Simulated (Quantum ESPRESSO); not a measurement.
# λ and ρ(T) of TiC (Fm-3m) from pw.x, ph.x and EPW, part 3 of 5

How strongly do phonons scatter the electrons of TiC (Fm-3m), and how dense must the meshes be?

Quantum ESPRESSO 7.5; DFT LDA, scalar-relativistic, plane waves, PseudoDojo 0.4.1 norm-conserving pseudopotentials.

So far. Step 3 (Ground state): The Fermi level lies at 15.26 eV and the pressure is -0.026 GPa. Step 4 (Phonons on the coarse mesh): The lowest mode off the zone centre lies at 242 cm⁻¹ and the highest of all solved modes at 723 cm⁻¹, so the solved wavevectors are stable. The acoustic modes at the centre lie within 5.4 cm⁻¹ of zero before the sum rule is imposed.

## 7. Wannier functions and couplings

Projections Ti s, d and C s, p start 10 Wannier functions; states up to 2.5 eV over the Fermi level are frozen, and the projected functions are kept without the localisation step. Hamiltonian, force constants and couplings go to real space.

The input, epw1.in:

```
--
&inputepw
   prefix = 'x'
   outdir = './tmp'
   dvscf_dir = './save'
   elph = .true.
   etf_mem = 1
   nbndsub = 10
   bands_skipped = 'exclude_bands = 1-4'
   use_ws = .true.
   vme = 'wannier'
   asr_typ = 'crystal'
   nk1 = 9
   nk2 = 9
   nk3 = 9
   nq1 = 3
   nq2 = 3
   nq3 = 3
   amass(1) = 47.867
   amass(2) = 12.011
   epwwrite = .true.
   epwread = .false.
   wannierize = .true.
   num_iter = 0
   dis_win_max = 55.26
   dis_froz_max = 17.758
   proj(1) = 'Ti:s;d'
   proj(2) = 'C:s;p'
   wdata(1) = 'dis_num_iter = 600'
   wdata(2) = 'guiding_centres = .true.'
   wdata(3) = 'num_print_cycles = 50'
   wdata(4) = 'dis_mix_ratio = 0.7'
   band_plot = .true.
   filkf = 'path.dat'
   filqf = 'path.dat'
   fsthick = 100.0
   efermi_read = .true.
   fermi_energy = 15.2581
/
```

The run is started by

```
$ OMP_NUM_THREADS=1 mpirun -n 8 epw.x -nk 8 -in epw1.in > epw1.out
```

Output:

```text
[the first part of the log is left out]
     Number of WS vectors for phonons       81
     Number of WS vectors for electron-phonon       81
     Maximum number of cores for efficient parallelization      162
     Inside velocity step 1
     Velocity matrix elements calculated
     Writing Hamiltonian, Dynamical matrix and EP vertex in Wann rep to file
     ===================================================================
     Memory usage:  VmHWM =       568Mb
                   VmPeak =      1036Mb
     ===================================================================
     Using q-mesh file: path.dat
     WARNING: q-point weigths do not add up to 1 [loadqmesh_serial]
     Size of q point mesh for interpolation:         41
     Using k-mesh file: path.dat
     WARNING: k-point weigths do not add up to 1 [loadkmesh_para]
     Size of k point mesh for interpolation:         41
     Fermi energy coarse grid =  15.258105 eV
     ===================================================================
     Fermi energy is read from the input file: Ef =  15.258100 eV
     ===================================================================
     Skipping    4 occupied bands:
     The Fermi level will be determined with   8.00000 electrons
              ibndmin =     1  ebndmin =     2.811 eV
              ibndmax =    10  ebndmax =    36.339 eV
     Number of ep-matrix elements per pool :         3600 ~=   28.12 Kb (@ 8 bytes/ DP)
     We only need to compute       41 q-points
     ===================================================================
     Memory usage:  VmHWM =       568Mb
                   VmPeak =      1036Mb
     ===================================================================
```

Wall time 12 min (8 MPI ranks of Arm Neoverse V1, shared host); 1.6 h of CPU time.

Numbers from this step:

* r.m.s. error of the interpolated bands from 2 eV under to 1 eV over the Fermi level: 4.5 meV
* largest error in that range: 23 meV
* lowest interpolated frequency on the path: 0 cm⁻¹

Electronic bands along the path, in eV, zero at the Fermi level; # counts the bands kept:

```tsv
point	#1	#2	#3	#4	#5	#6	#7	#8
K	-9.54	-3.60	-3.38	-1.78	1.52	3.32	4.07	5.81
halfway	-10.51	-3.48	-2.34	-2.12	1.63	2.90	3.80	4.76
Γ	-12.45	0.66	0.66	0.66	1.75	1.75	1.75	1.85
0.55 of the way	-10.81	-3.21	-2.01	-2.01	1.99	1.99	3.12	6.55
L	-8.66	-6.05	-3.06	-3.06	3.09	3.09	4.36	8.56
0.44 of the way	-9.01	-5.21	-3.08	-2.68	2.78	2.96	4.07	7.12
W	-9.45	-3.21	-3.21	-2.81	2.94	2.94	3.74	5.59
halfway	-9.82	-3.40	-2.56	-1.63	1.28	3.67	3.74	4.34
X	-10.13	-3.40	-1.81	0.03	0.03	2.93	3.74	3.74
```

The same for Wannier interpolation:

```tsv
point	#1	#2	#3	#4	#5	#6	#7	#8
K	-9.54	-3.60	-3.38	-1.77	1.51	3.34	4.10	6.29
Γ	-12.45	0.66	0.66	0.66	1.75	1.75	1.75	1.85
L	-8.67	-6.05	-3.06	-3.06	3.09	3.09	4.37	8.69
W	-9.45	-3.21	-3.21	-2.81	2.99	2.99	3.74	5.59
X	-10.13	-3.41	-1.81	0.03	0.03	3.41	3.74	3.74
```

The first set of electronic bands as a text plot (rows in eV, shown from -8.0 to 8.0 only):

```
    7.7 |  ***    *                    *      ****
    7.0 |          **                **         ***
    6.3 |**          *              *              ***    *******
    5.7 |*****        *           **                 *****
    5.0 |     *****              *                       ***
    4.3 |********* *** **      **       **********          *
    3.7 |      *  *** *  *    *      ***          ***************
    3.0 |****** ***  ******       ***   ******************     **
    2.3 | **  **   *** ****  *****   ***                 *
    1.7 |*      ***** ********   ****                     **
    1.0 |            ******  ****                           ***
    0.3 |                ******                                **
   -0.3 |              ***    ***                              *
   -1.0 |            ****      ***                           **
   -1.7 |*         ****          ***                        *  **
   -2.3 | ****  ******            *****           *****  ******
   -3.0 | ******   **               *  *********************
   -3.7 |*        *                  **              **   *******
   -4.3 | **   ***                                 **
   -5.0 |   ***                        *        ***
   -5.7 |                               *** ****
   -6.3 |                                  *
   -7.0 |
   -7.7 |
         K                 Γ               L            W       X
```

Phonon branches along the path, in cm⁻¹:

```tsv
point	branch 1	branch 2	branch 3	branch 4	branch 5	branch 6
K	307	358	376	581	618	652
halfway	220	225	365	568	582	686
Γ	0	0	0	558	558	558
0.55 of the way	209	209	338	573	573	685
L	284	284	473	605	605	774
0.44 of the way	296	311	439	600	609	732
W	347	347	363	609	609	651
halfway	320	336	365	571	600	618
X	306	306	368	545	545	614
```

The phonon branches as a text plot (rows in cm⁻¹):

```
    758 |                               ********
    726 |   ****                     ***        ***
    694 | **    ***                 *              **
    661 |*         **             **                 ****
    629 |**          **          *                       ********
    597 | *********    **      **    ************************
    565 |*      *********************                       ****
    532 |                                                      **
    500 |
    468 |                                *******
    435 |   ***                        **       ***
    403 | **   ***                                 ***
    371 |*        *                  **               ***********
    339 | ****     **               *              **********
    306 |***  *                               *******       *****
    274 |   ****     *            **    ********
    242 |       **    *          *   ***
    210 |         ***               *
    177 |          *** **      ** **
    145 |            **          *
    113 |             ****    ***
     81 |              ***    *
     48 |                **  *
     16 |                 ***
         K                 Γ               L            W       X
```

Near the Fermi level the interpolated bands miss those of pw.x by 4 meV r.m.s. and 23 meV at most, each level matched to the nearest interpolated one; the r.m.s. value is under the 60 meV set for going on.

## 8. Coupling and Tc: fine k 16×16×16, q 8×8×8, width 0.15 eV, window 0.61 eV

The couplings are interpolated to a fine mesh near the Fermi level; their sum gives α²F and λ, and the linearised gap equation gives Tc.

The input, a2f-1.in:

```
--
&inputepw
   prefix = 'x'
   outdir = './tmp'
   dvscf_dir = './save'
   elph = .true.
   etf_mem = 1
   nbndsub = 10
   bands_skipped = 'exclude_bands = 1-4'
   use_ws = .true.
   vme = 'wannier'
   asr_typ = 'crystal'
   nk1 = 9
   nk2 = 9
   nk3 = 9
   nq1 = 3
   nq2 = 3
   nq3 = 3
   amass(1) = 47.867
   amass(2) = 12.011
   epwwrite = .false.
   epwread = .true.
   wannierize = .false.
   nkf1 = 16
   nkf2 = 16
   nkf3 = 16
   nqf1 = 8
   nqf2 = 8
   nqf3 = 8
   mp_mesh_k = .true.
   ephwrite = .true.
   eliashberg = .true.
   liso = .true.
   limag = .true.
   tc_linear = .true.
   tc_linear_solver = 'lapack'
   fsthick = 0.61
   degaussw = 0.15
   degaussq = 0.5
   nqstep = 500
   muc = 0.13
   wscut = 0.3
   nsiter = 500
   nstemp = 7
   temps = 0.5 1.0 2.0 4.0 8.0 16.0 32.0
/
```

The run is started by

```
$ OMP_NUM_THREADS=1 mpirun -n 8 epw.x -nk 8 -in a2f-1.in > a2f-1.out
```

Output:

```text
[the first part of the log is left out]
            Electron smearing (eV) =    0.150000000000000D+00
                 Fermi window (eV) =    0.610000000000000D+00
     Finish writing .ephmat files
     ===================================================================
     Memory usage:  VmHWM =        77Mb
                   VmPeak =       553Mb
     ===================================================================
     Finish writing dos file x.dos
     Finish writing phdos files x.phdos and x.phdos_proj
     ===================================================================
     Solve isotropic Eliashberg equations
     ===================================================================
     Finish reading freq file
                  Fermi level (eV) =     1.5247445638E+01
     DOS(states/spin/eV/Unit Cell) =     1.8176391455E-01
            Electron smearing (eV) =     1.5000000000E-01
                 Fermi window (eV) =     6.1000000000E-01
     Nr irreducible k-points within the Fermi shell =        30 out of       145
           4 bands within the Fermi window
     Finish reading egnv file
     Max nr of q-points =        84
     Finish reading ikmap files
     Start reading .ephmat files
     Finish reading .ephmat files
     a2f file is not found to estimate initial gap: calculating a2f files
     Finish reading a2f file
     Electron-phonon coupling strength =    0.2297413
     Estimated Tc using McMillan expression =   0.0001 K for muc =   0.1300
     Estimated Tc using Allen-Dynes modified McMillan expression =   0.0001 K
     Estimated Tc using SISSO machine learning model =   0.0001 K
     Estimated w_log =  49.9250 meV
     Estimated BCS superconducting gap using McMillan Tc =   0.0000 meV
     WARNING WARNING WARNING
     The code may crash since tempsmin =    0.500 K is larger than McMillan Tc =     0.000 K
     Start: Solving (isotropic) linearized Eliashberg equation with solver = lapack
     For the first Temp.    0.50  K
       Total number of frequency points nsiw(     1) =   1108
       Cutoff frequency wscut =     0.3001
     Superconducting transition temp. Tc is the one which has Max. eigenvalue close to 1
      -----------------------------------------------------------------
             Temp.       Max.         nsiw     wscut    Nr. of iters
             (K)       eigenvalue    (itemp)   (eV)      to Converge
      -----------------------------------------------------------------
             0.50      0.5060576     1108      0.3001        1
             1.00      0.4375905      554      0.3002        1
             2.00      0.3694084      277      0.3005        1
             4.00      0.3019452      139      0.3021        1
             8.00      0.2343018       69      0.3010        1
            16.00      0.1692646       35      0.3075        1
            32.00      0.1034766       17      0.3032        1
      -----------------------------------------------------------------
     Finish: Solving (isotropic) linearized Eliashberg equation
```

It took 69 s on 8 MPI ranks.

Numbers from this step:

```
coupling constant λ                  : 0.2297
log mean phonon energy ħω_log        : 49.92 meV
density of states at the Fermi level : 0.1818 states/eV a spin and cell
Fermi level on the fine mesh         : 15.25 eV
```

The a2F has structure finer than the step of the table below, so its rows give means over 5 meV, whole bins alone (the curve runs from 0.211 to 105 meV). Peaks (meV: height): 32.3: 0.222, 37.4: 0.267, 39.1: 0.183, 68.6: 0.865, 72.9: 0.476, 77.9: 0.248, 80.5: 0.200.

A2F against phonon energy; means over each step:

```tsv
phonon energy (meV)	a2F
5	0
10	0.00984
15	0.00551
20	0.0204
25	0.00985
30	0.0360
35	0.0873
40	0.0992
45	0.0471
50	0.0311
55	0.00240
60	0
65	0.0610
70	0.432
75	0.236
80	0.142
85	0.0361
90	0.0163
95	0
```

λ = 0.230 and ħω_log = 49.9 meV. The eigenvalue stays under 1 down to 0.5 K.

## 9. Resistivity: fine k 20×20×20, q 10×10×10, adaptive width, window 0.32 eV

The Boltzmann equation is solved by iteration on a fine mesh; only states within the window around the Fermi level enter.

The input, bte-1.in:

```
--
&inputepw
   prefix = 'x'
   outdir = './tmp'
   dvscf_dir = './save'
   elph = .true.
   etf_mem = 1
   nbndsub = 10
   bands_skipped = 'exclude_bands = 1-4'
   use_ws = .true.
   vme = 'wannier'
   asr_typ = 'crystal'
   nk1 = 9
   nk2 = 9
   nk3 = 9
   nq1 = 3
   nq2 = 3
   nq3 = 3
   amass(1) = 47.867
   amass(2) = 12.011
   epwwrite = .false.
   epwread = .true.
   wannierize = .false.
   nkf1 = 20
   nkf2 = 20
   nkf3 = 20
   nqf1 = 10
   nqf2 = 10
   nqf3 = 10
   mp_mesh_k = .true.
   scattering = .true.
   iterative_bte = .true.
   epmatkqread = .false.
   assume_metal = .true.
   int_mob = .false.
   carrier = .false.
   ngaussw = -99
   mob_maxiter = 200
   broyden_beta = 0.7
   fsthick = 0.32
   degaussw = 0.0
   nstemp = 6
   temps = 150 200 273 300 400 500
   restart = .false.
   selecqread = .false.
/
```

The run is started by

```
$ OMP_NUM_THREADS=1 mpirun -n 8 epw.x -nk 8 -in bte-1.in > bte-1.out
```

Output:

```text
[the first part of the log is left out]
     =============================================================================================
     Start solving iterative Boltzmann Transport Equation
     =============================================================================================
     Iteration number:         1
     =============================================================================================
       Temp     Fermi        DOS        Population SR                 Conductivity
        [K]      [eV]    [states/Ry] [carriers per cell]               [Ohm.cm]^-1
     =============================================================================================
      150.000  15.2829   0.74005E+01   0.17764E-14    0.102326E+06   -0.781489E-13   -0.156959E-12
                                      -0.74385E-14    0.000000E+00    0.102326E+06    0.936848E-12
                                      -0.70047E-14   -0.660660E-15   -0.310913E-12    0.102326E+06
      200.000  15.2802   0.45998E+01  -0.17764E-14    0.851694E+05    0.000000E+00    0.155735E-12
                                       0.35527E-14    0.000000E+00    0.851694E+05    0.936993E-12
                                       0.35696E-14   -0.562800E-15   -0.644281E-15    0.851694E+05
      273.000  15.2765   0.17182E+00  -0.67763E-20    0.632078E+05    0.781489E-13    0.777480E-13
                                      -0.17486E-14    0.000000E+00    0.632078E+05   -0.467052E-12
                                      -0.53615E-14   -0.400893E-15   -0.783187E-12    0.632078E+05
      300.000  15.2752   0.45368E-01   0.67763E-20    0.565631E+05   -0.781489E-13    0.777838E-13
                                      -0.17485E-14   -0.781489E-13    0.565631E+05   -0.156856E-12
                                      -0.17536E-14    0.777838E-13    0.109365E-11    0.565631E+05
      400.000  15.2704   0.40180E-03   0.00000E+00    0.388235E+05    0.000000E+00   -0.398489E-15
                                      -0.88812E-15    0.000000E+00    0.388235E+05   -0.159276E-12
                                      -0.11801E-16   -0.398489E-15    0.152189E-12    0.388235E+05
      500.000  15.2663   0.68346E-05   0.00000E+00    0.288364E+05    0.781489E-13   -0.156923E-12
                                      -0.30531E-15    0.390745E-13    0.288364E+05   -0.156994E-12
                                      -0.14125E-14   -0.396995E-13   -0.156922E-12    0.288364E+05
                                                      0.102326E+06    Max error
     [...]
     Iteration number:        17
     =============================================================================================
       Temp     Fermi        DOS        Population SR                 Conductivity
        [K]      [eV]    [states/Ry] [carriers per cell]               [Ohm.cm]^-1
     =============================================================================================
      150.000  15.2829   0.74005E+01   0.00000E+00    0.104329E+06   -0.390745E-13   -0.117758E-12
                                       0.71054E-14   -0.390745E-13    0.104329E+06    0.109342E-11
                                      -0.70611E-14    0.385403E-13    0.780921E-12    0.104329E+06
      200.000  15.2802   0.45998E+01   0.17764E-14    0.870408E+05    0.156298E-12   -0.156764E-12
                                       0.35527E-14    0.000000E+00    0.870408E+05   -0.572755E-15
                                      -0.35365E-14   -0.466047E-15   -0.938280E-12    0.870408E+05
      273.000  15.2765   0.17182E+00   0.33881E-20    0.647084E+05   -0.312595E-12    0.468550E-12
                                      -0.88818E-15   -0.312596E-12    0.647084E+05   -0.450975E-15
                                       0.95233E-15   -0.343298E-15   -0.629232E-12    0.647084E+05
      300.000  15.2752   0.45368E-01  -0.33881E-20    0.579272E+05   -0.781483E-13    0.778289E-13
                                       0.44409E-15    0.781489E-13    0.579272E+05    0.702916E-12
                                       0.43882E-15   -0.784684E-13    0.390391E-12    0.579272E+05
      400.000  15.2704   0.40180E-03   0.88818E-15    0.397879E+05    0.781489E-13   -0.785269E-13
                                       0.17764E-14   -0.781489E-13    0.397879E+05    0.153399E-12
                                      -0.12173E-16   -0.785269E-13    0.153460E-12    0.397879E+05
      500.000  15.2663   0.68346E-05   0.00000E+00    0.295518E+05   -0.390745E-13    0.384580E-13
                                       0.13323E-14    0.000000E+00    0.295518E+05   -0.156942E-12
                                      -0.92701E-15   -0.616485E-15   -0.315638E-12    0.295518E+05
                                                      0.962769E-06    Max error
```

Run time: 74 s. Hardware: 8 MPI ranks.

This step gave:

| Quantity | Value |
| --- | --- |
| iterations | 17 |
| resistivity at 300 K | 17.26 μΩ cm |

Resistivity, by row:

```tsv
T (K)	rho_xx (μΩ cm)	rho_yy	rho_zz	relaxation-time approximation, mean of the axes (μΩ cm)
150	9.585	9.585	9.585	8.77
200	11.49	11.49	11.49	10.48
273	15.45	15.45	15.45	14.07
300	17.26	17.26	17.26	15.71
400	25.13	25.13	25.13	22.87
500	33.84	33.84	33.84	30.82
```

ρ(300 K) = 17.3 μΩ cm; the relaxation-time start gave 15.7. One mesh does not show convergence. The largest adaptive width printed is 0.39 eV, against a window of 0.32 eV outside which no state is counted.

[end of part 3 of 5]

[The logs of pw.x and epw.x are selected lines.]

[Logs are printed without paths, hosts, clocks, repeated set-up lines and the standing remarks that a program may print on its own settings, such as how far it seeks lower states.]

[Hosts, paths, dates, database ids (printed as entryN), source tags and the programs' standing remarks are cut or masked in the printed files.]
